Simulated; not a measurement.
Computed results, one entry a study.

```
! title: Lattice dynamics of F-terminated Sn(111) slab, 1 bilayer
! method: DFT PBE, scalar-relativistic, plane waves, PAW
! program: unnamed code
! settings of one run: cutoff 420 eV, 10×10×1 k-mesh, 2×2×1 q-mesh, Methfessel-Paxton occupations, smearing width 0.15 eV
! cost: 5 runs, 5.2 min in all on 8 threads of Arm Neoverse V2, shared host (the runs of this entry)
! notes: Values taken over the cell’s volume include its vacuum. The program’s warnings: eigensolver not converged, phonon interpolation lacks dipole term and symmetry narrowed by fft grid. With no gap, or one that is small against the smearing, the frequencies hang on the k mesh and the smearing, most of all near Kohn anomalies. In a sheet or slab the interpolated bending branch near Γ is rough, since the rotational sum rule isn’t imposed. A semilocal functional can close a gap that the real compound would have, so the metallic treatment may be an artefact of the level. Spin-orbit coupling is left out, which can matter for the heavy elements here. A phonon run warned that its eigensolver left some bands unconverged in a pass. [rest of the remark cut]
! space group after relaxation (within 0.01 Å): P-3m1
! area per atom: 5.46 Å²
! electronic character: no gap on this mesh
! highest optical mode at the zone centre (no LO-TO term): 580 cm⁻¹
! lowest optical zone-centre mode: 53.2 cm⁻¹
! lowest mode on the q mesh (acoustic modes at Γ apart): 16.7 cm⁻¹
! highest frequency on the path or at a solved wavevector: 580 cm⁻¹
! imaginary modes on the 2×2×1 q mesh: none
CELL_PARAMETERS angstrom
5.02175 0.00000 0.00000
-2.51088 4.34896 0.00000
0.00000 0.00000 33.47351
ATOMIC_POSITIONS crystal
F 0.00000 0.00000 0.19987
F 0.33333 0.66667 0.33299
Sn 0.00000 0.00000 0.25852
Sn 0.33333 0.66667 0.27434
```

[Logs are printed without paths, hosts, clocks, repeated set-up lines and the standing remarks that a program may print on its own settings, such as how far it seeks lower states.]

[Hosts, paths, dates, database ids (printed as entryN), source tags and the programs' standing remarks are cut or masked in the printed files.]
